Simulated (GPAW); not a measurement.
**Dielectric function and optical constants of LiMgBN2**

Aim: the dielectric function of LiMgBN2, and the optical constants that follow from it.

Program: GPAW 26.7.0. Level of theory: DFT, LDA, plane-wave PAW (GPAW data sets), scalar-relativistic, RPA, optical limit. Results are calculated unless marked as measured.

### Step 1. The starting structure

Symmetry: I-4m2, No. 119, tetragonal system. Conventional cell: a = 3.819 Å, b = 3.819 Å, c = 8.887 Å, α = 90.00°, β = 90.00°, γ = 90.00°. Nearest to Mg lie 4 N at 2.10 Å. Nearest to N lie 1 B at 1.34 Å and 2 Li at 2.10 Å and 2 Mg at 2.10 Å. Nearest to B lie 2 N at 1.34 Å. Nearest to Li lie 4 N at 2.10 Å. Farther neighbours and most contacts between anions are not listed.

### Step 2. Ground state

The self-consistent density comes first; it also tells whether there is a gap, which decides the occupations and the need for a Drude term.

This step: DFT, LDA, plane-wave PAW (GPAW data sets), scalar-relativistic, ground state (GPAW 26.7.0).

gs.py

```python
from ase import Atoms
from ase.dft.bandgap import bandgap
from gpaw import GPAW, PW, FermiDirac

atoms = Atoms(['Mg', 'N', 'N', 'B', 'Li'],
              cell=[[-1.909656000000, 1.909656000000, 4.443522000000],
                    [1.909656000000, -1.909656000000, 4.443522000000],
                    [1.909656000000, 1.909656000000, -4.443522000000]],
              scaled_positions=[[0.750000000000, 0.250000000000, 0.500000000000],
                                [0.348736500000, 0.348736500000, 0.000000000000],
                                [0.651263500000, 0.651263500000, 0.000000000000],
                                [0.500000000000, 0.500000000000, 0.000000000000],
                                [0.250000000000, 0.750000000000, 0.500000000000]],
              pbc=[True, True, True])
atoms.calc = GPAW(mode=PW(500), xc='LDA', kpts={'size': (8, 8, 8), 'gamma': True},
                  occupations=FermiDirac(0.05), maxiter=150, txt='gs.txt')
print('energy (eV)', atoms.get_potential_energy())
print('Fermi level (eV)', atoms.calc.get_fermi_level())
print('valence electrons', atoms.calc.get_number_of_electrons())
print('gap (eV)', bandgap(atoms.calc, output=None)[0])
print('direct gap (eV)', bandgap(atoms.calc, direct=True, output=None)[0])
atoms.calc.write('gs.gpw')
```

The run is started by

```
$ OMP_NUM_THREADS=1 python gs.py
```

Numbers of over 12 decimals in the logs are rounded to 6 here.

The program printed:

```text
__  _  _
 | _ |_)|_||  |
 |__||  | ||/\| - 26.7.0

Versions:
  Python: 3.12.14
  ASE:    3.29.0
  Numpy:  2.5.5
  Scipy:  1.18.1
  Libxc:  7.0.0

Input parameters:
  mode=PW(ecut=500.0),
  kpts=MonkhorstPack(size=(8, 8, 8), gamma=True),
  maxiter=150,
  occupations=Occupations(name='fermi-dirac', width=0.05, fixmagmom=False),
  xc=XC(name='LDA')

Diagonalizing LCAO Hamiltonian
Converting LCAO to pw mode

       N

       B
       N Mg
            Li

Atoms  # Å, Bohr magnetons
|   | symbol |         x |         y |        z |    initial magnetic moments |
| 0 |     Mg |  0.000000 |  1.909656 | 2.221761 | ( 0.0000,  0.0000,  0.0000) |
| 1 |      N | -0.000000 |  0.000000 | 3.099237 | ( 0.0000,  0.0000,  0.0000) |
| 2 |      N |  0.000000 | -0.000000 | 5.787807 | ( 0.0000,  0.0000,  0.0000) |
| 3 |      B |  0.000000 |  0.000000 | 4.443522 | ( 0.0000,  0.0000,  0.0000) |
| 4 |     Li |  1.909656 |  0.000000 | 2.221761 | ( 0.0000,  0.0000,  0.0000) |

Unit cell  # Å
| periodic |         x |         y |         z |  lengths |     angles |
|      yes | -1.909656 |  1.909656 |  4.443522 | 5.199852 | 136.907519 |
|      yes |  1.909656 | -1.909656 |  4.443522 | 5.199852 | 136.907519 |
|      yes |  1.909656 |  1.909656 | -4.443522 | 5.199852 |  62.580373 |

Number of symmetries: 8
Symmetry operations  # r_c * U_cc + t_c -> r_c
|   | kind |            matrix            |
| 0 |  σ   |  1, 1, 1,  0, 0,-1,  0,-1, 0 |
| 1 |  E   |  1, 0, 0,  0, 1, 0,  0, 0, 1 |
| 2 |  C2  |  0, 1, 0,  1, 0, 0, -1,-1,-1 |
| 3 |  S4  |  0, 0, 1, -1,-1,-1,  0, 1, 0 |
| 4 |  σ   |  0, 0,-1,  1, 1, 1, -1, 0, 0 |
| 5 |  C2  |  0,-1, 0, -1, 0, 0,  0, 0,-1 |
| 6 |  C2  | -1, 0, 0,  0,-1, 0,  1, 1, 1 |
| 7 |  S4  | -1,-1,-1,  0, 0, 1,  1, 0, 0 |

BZ-sampling:
  Number of BZ points: 512
  Number of IBZ points: 59

  Monkhorst-Pack size: [8, 8, 8]
  Monkhorst-Pack shift: [0.0625, 0.0625, 0.0625]

K-points  # in reciprocal-cell coordinates
|     |                                coordinates |     weight |
|   0 | (  0.00000000,   0.00000000,   0.00000000) | 0.00195312 |
|   1 | (  0.12500000,  -0.12500000,   0.00000000) | 0.00781250 |
|   2 | (  0.12500000,  -0.12500000,   0.12500000) | 0.00781250 |
|   3 | (  0.12500000,   0.00000000,   0.00000000) | 0.01562500 |
|   4 | (  0.12500000,   0.12500000,  -0.12500000) | 0.00390625 |
|   5 | (  0.25000000,  -0.25000000,   0.00000000) | 0.00781250 |
|   6 | (  0.25000000,  -0.25000000,   0.12500000) | 0.01562500 |
|   7 | (  0.25000000,  -0.25000000,   0.25000000) | 0.00781250 |
|   8 | (  0.25000000,  -0.12500000,   0.00000000) | 0.03125000 |
|   9 | (  0.25000000,  -0.12500000,   0.12500000) | 0.01562500 |
| ... |                                            |            |
|  58 | (  0.50000000,   0.50000000,   0.50000000) | 0.00195312 |

Plane wave coefficients: 1658
Cutoff: 500.0 eV

Spin-components: 1 (collinear spins)
Bands:           19
Projectors:      23
Spin-degeneracy: 2
Datatype:        complex128

Parallelization:
  kpt:    1
  domain: 1
  band:   1

Density:
  Valence electrons: 24.0
  Components: 1
  Grid points: [27 27 27]
  Charge: 0.0  # |e|

Potential:
  Grid points: [27 27 27]

species:
  Mg:
    name:    Magnesium
    id:
    Z:       12.0
    valence: 10
    core:    2
    charge:  0.0  # [|e|]
    compensation charges:
      type: gauss
      rc: 0.33  # [Å]
      lmax: 2
    cutoffs:
      filter: 1.86  # [Å]
      core: 0.54  # [Å]
    projectors
    | kind |    occ | energy [eV] | rcut [Å] |
    |   2s |  2.000 |     -79.291 |    1.090 |
    |   3s |  2.000 |      -4.782 |    1.090 |
    |   2p |  6.000 |     -46.725 |    1.085 |
    |   3p |  0.000 |      -1.374 |    1.085 |
    |    d |        |       0.000 |    1.037 |

    Using partial waves for Mg as LCAO basis

  N:
    name:    Nitrogen
    id:
    Z:       7.0
    valence: 5
    core:    2
    charge:  0.0  # [|e|]
    compensation charges:
      type: gauss
      rc: 0.18  # [Å]
      lmax: 2
    cutoffs:
      filter: 1.11  # [Å]
      core: 0.96  # [Å]
    projectors
    | kind |    occ | energy [eV] | rcut [Å] |
    |   2s |  2.000 |     -18.420 |    0.603 |
    |   2p |  3.000 |      -7.237 |    0.529 |
    |    s |        |       8.791 |    0.603 |
    |    p |        |      19.974 |    0.529 |
    |    d |        |       0.000 |    0.577 |

    Using partial waves for N as LCAO basis

  B:
    name:    Boron
    id:
    Z:       5.0
    valence: 3
    core:    2
    charge:  0.0  # [|e|]
    compensation charges:
      type: gauss
      rc: 0.20  # [Å]
      lmax: 2
    cutoffs:
      filter: 1.14  # [Å]
      core: 1.42  # [Å]
    projectors
    | kind |    occ | energy [eV] | rcut [Å] |
    |   2s |  2.000 |      -9.383 |    0.635 |
    |   2p |  1.000 |      -3.714 |    0.635 |
    |    s |        |      17.828 |    0.635 |
    |    p |        |      23.498 |    0.635 |
    |    d |        |       0.000 |    0.635 |

    Using partial waves for B as LCAO basis

  Li:
    name:    Lithium
    id:
    Z:       3.0
    valence: 1
    core:    2
    charge:  0.0  # [|e|]
    compensation charges:
      type: gauss
      rc: 0.33  # [Å]
      lmax: 2
    cutoffs:
      filter: 1.91  # [Å]
      core: 2.55  # [Å]
    projectors
    | kind |    occ | energy [eV] | rcut [Å] |
    |   2s |  1.000 |      -2.874 |    1.058 |
    |   2p |  0.000 |      -1.126 |    1.058 |
    |    s |        |      24.338 |    1.058 |

    Using partial waves for Li as LCAO basis

Reference energy: -9231.201984  # eV

eigensolver:
  PPCG
  Converge bands: occupied
  niter=2

density mixing:
  MSR1-Mixer
  Pratt-step length: 0.05
  Maximum mixing coefficient: 0.75
  Old densities: 10
  SVD Regularization: 0.005
  Good broyden scale: 1.0
  Trust region scale: 1.0
  Backstep threshold: 4.0
  History deletion threshold: 6.0
  Fourier metric: weight=20.0, sigma=0.015

occupation numbers:
  Fermi-Dirac:
    width: 0.0500  # eV

poisson solver:
  ecut: 4000.0  # eV

xc functional:
  name: None

convergence criteria:
- Maximum [total energy] change in last 3 cyles: 0.0005 eV / valence electron
- Maximum integral of absolute [dens]ity change: 0.0001 electrons / valence electron
- Maximum integral of absolute [eigenst]ate change: 4e-08 eV^2 / valence electron
maximum number of iterations: 150

SCF iterations
|iter     |      energy | eigst |  dens |
|iter:   1||  -38.223936 | +0.24 |       |
|iter:   2||  -37.039491 | -1.24 | -0.72 |
|iter:   3||  -33.385844 | -0.33 | -0.77 |
|iter:   4||  -33.299459 | -2.30 | -1.39 |
|iter:   5||  -33.284687 | -2.79 | -1.72 |
|iter:   6||  -33.284812 | -4.49 | -2.54 |
|iter:   7||  -33.284859c| -5.31 | -2.89 |
|iter:   8||  -33.284859c| -6.61 | -3.88 |
|iter:   9||  -33.284859c| -7.85c| -4.41c|

Converged in 9 steps
SCF loop duration: 35.229 s (3.914 s/step)
Energy contributions relative to reference atoms: (reference = -9231.201984)

Energy contributions:
  Kinetic:          20.278004
  Coulomb:         -18.257461
  Zero:             -0.235665
  External:          0.000000
  Xc:              -35.069737
  Entropy:          -0.000000
  Spinorbit:         0.000000
  ----------------------------
  Free energy:     -33.284859
  Extrapolated:    -33.284859

dipole moment: (-13.327788, -11.522903, 28.912181)  # |e|*Ang

Fermi level: 2.520
Eigenvalues  # (at kpt = [0.000, 0.000, 0.000])
| band index |      eig [eV] | occ [0-2] |
|          0 |       -71.255 |     2.000 |
|        ... |               |           |
|          4 |       -12.667 |     2.000 |
|          5 |       -11.658 |     2.000 |
|          6 |        -3.175 |     2.000 |
|          7 |        -0.938 |     2.000 |
|          8 |        -0.560 |     2.000 |
|          9 |        -0.560 |     2.000 |
|         10 |         0.182 |     2.000 |
|         11 |         0.182 |     2.000 |
|         12 |         3.927 |     0.000 |
|         13 |         7.346 |     0.000 |
|         14 |         9.313 |     0.000 |
|         15 |         9.313 |     0.000 |
|         16 |         9.657 |     0.000 |
|         17 |        12.033 |     0.000 |
|         18 |        13.542 |     0.000 |

Gap: 2.336 eV
Transition (v -> c):
  (s=0, k=58, n=11, [0.50, 0.50, 0.50]) -> (s=0, k=0, n=12, [0.00, 0.00, 0.00])
Direct/indirect transitions are different
Direct gap: 3.235 eV
Transition at: (s=0, k=58, n=11, [0.50, 0.50, 0.50])

--- standard output ---
energy (eV) -33.284859
Fermi level (eV) 2.519904
valence electrons 24.0
gap (eV) 2.335703
direct gap (eV) 3.235096
```

The job ended after 38 s (1 thread of Arm Neoverse V2, shared host; peak memory 0.2 GiB).

Numbers from this step:

- energy: -33.28 eV
- Fermi energy: 2.520 eV
- gap on the k-mesh: 2.336 eV
- direct gap on the mesh: 3.235 eV
- electrons: 24

There is a gap, 2.34 eV on this mesh (points off the mesh can give less), so no carriers' term is needed.

### Step 3. Bands for the response

At the fixed density, many empty bands are solved on the mesh of the response, since the spectrum sums over them.

This step: DFT, LDA, plane-wave PAW (GPAW data sets), scalar-relativistic, bands at fixed density (GPAW 26.7.0).

nscf.py

```python
from ase.dft.bandgap import bandgap
from gpaw import GPAW, FermiDirac

calc = GPAW('gs.gpw').fixed_density(kpts={'size': (10, 10, 10), 'gamma': True}, nbands=42, convergence={'bands': 36},
                                    occupations=FermiDirac(0.001), txt='nscf.txt')
print('gap (eV)', bandgap(calc, output=None)[0])
print('direct gap (eV)', bandgap(calc, direct=True, output=None)[0])
print('top band over the Fermi level (eV)', min(calc.get_eigenvalues(kpt=k)[35] for k in range(len(calc.get_ibz_k_points()))) - calc.get_fermi_level())
calc.write('full.gpw', mode='all')
```

The run is started by

```
$ OMP_NUM_THREADS=1 python nscf.py
```

The program printed:

```text
Diagonalizing LCAO Hamiltonian
Converting LCAO to pw mode
convergence criteria:
- Maximum integral of absolute [eigenst]ate change: 4e-08 eV^2 / valence electron
maximum number of iterations: 150

SCF iterations
|iter     |      energy | eigst |  dens |
|iter:   1||             | +3.10 |       |
|iter:   2||             | +1.83 |       |
|iter:   3||             | +0.91 |       |
|iter:   4||             | +0.03 |       |
|iter:   5||             | -0.64 |       |
|iter:   6||             | -1.41 |       |
|iter:   7||             | -2.15 |       |
|iter:   8||             | -3.00 |       |
|iter:   9||             | -3.80 |       |
|iter:  10||             | -4.65 |       |
|iter:  11||             | -5.42 |       |
|iter:  12||             | -6.24 |       |
|iter:  13||             | -6.92 |       |
|iter:  14||             | -7.52c|       |
SCF steps: 14
  __  _  _
 | _ |_)|_||  |
 |__||  | ||/\| - 26.7.0

Versions:
  Python: 3.12.14
  ASE:    3.29.0
  Numpy:  2.5.5
  Scipy:  1.18.1
  Libxc:  7.0.0

Input parameters:
  mode=PW(ecut=500.0),
  convergence={'bands': 36},
  gpts=array([27, 27, 27]),
  kpts=MonkhorstPack(size=(10, 10, 10), gamma=True),
  maxiter=150,
  nbands=42,
  occupations=Occupations(name='fermi-dirac', width=0.001, fixmagmom=False),
  parallel={},
  xc=XC(name='LDA')

--- standard output ---
gap (eV) 2.335703
direct gap (eV) 3.235096
top band over the Fermi level (eV) 23.640177
```

Wall time 3.3 min (1 thread); peak memory 0.34 GiB.

### Step 4. Dielectric function, RPA

Local fields let the induced charge screen the field inside the cell, which as a rule lowers ε, most along directions where the density is uneven.

This step: DFT, LDA, plane-wave PAW (GPAW data sets), scalar-relativistic, RPA, optical limit (GPAW 26.7.0).

df.py

```python
from gpaw.response.df import DielectricFunction

df = DielectricFunction('full.gpw', frequencies={'type': 'nonlinear', 'domega0': 0.03, 'omega2': 8},
                        ecut=80,
                        eta=0.1,
                        nbands=36,
                        txt='df.txt')
for direction in ['x', 'z']:
    df.get_dielectric_function(xc='RPA', direction=direction, filename=f'df_{direction}.csv')
```

The run is started by

```
$ OMP_NUM_THREADS=1 python df.py
```

The program printed:

```text
Using integrator: PointIntegrator
NonLinearFrequencyDescriptor(from 0.000 to 100.485 eV, 541 points)
Nonperiodic BCs:  [False False False]
Using integrator: PointIntegrator
NonLinearFrequencyDescriptor(from 0.000 to 100.485 eV, 541 points)
Nonperiodic BCs:  [False False False]

Calculating chi0 body with:
    Ground state adapter containing:
    Number of spins: 1
    Number of kpoints: 1000
    Number of irreducible kpoints: 102
    Number of completely occupied states: 12
    Number of partially occupied states: 12

    Linear response parametrization:
    q_c: [0.0, 0.0, 0.0]
    Number of frequency points: 541
    Planewave cutoff: 80.0
    Number of bands: 36
    Number of planewaves: 103
    Broadening (eta): 0.1

Integrating chi0 body.

Symmetries of q_c:
    Direct symmetries (Uq -> q): 8
    Indirect symmetries (TUq -> q): 8
In total 16 allowed symmetries.

102 groups of equivalent kpoints. 89.8% reduction.

Integral kind: spectral function

Calculating chi0 optical extensions with:
    Ground state adapter containing:
    Number of spins: 1
    Number of kpoints: 1000
    Number of irreducible kpoints: 102
    Number of completely occupied states: 12
    Number of partially occupied states: 12

    Linear response parametrization:
    Number of frequency points: 541
    Planewave cutoff: 80.0
    Number of bands: 36
    Number of planewaves: 103
    Broadening (eta): 0.1
Integrating chi0 head and wings.

Symmetries of q_c:
    Direct symmetries (Uq -> q): 8
    Indirect symmetries (TUq -> q): 8
In total 16 allowed symmetries.

102 groups of equivalent kpoints. 89.8% reduction.

Integral kind: spectral function wings
```

Wall time 30 s (1 thread); peak memory 0.52 GiB.

Numbers from this step:

* electronic dielectric constant ε∞, mean over x, y and z (by symmetry where fewer were run): 3.008

(Part 1 of 2 ends here.)

[Machine, clock and banner lines and Python warnings are left out of the logs.]

[Logs are printed without paths, hosts, clocks, repeated set-up lines and the standing remarks that a program may print on its own settings, such as how far it seeks lower states.]

[Hosts, paths, dates, database ids (printed as entryN), source tags and the programs' standing remarks are cut or masked in the printed files.]
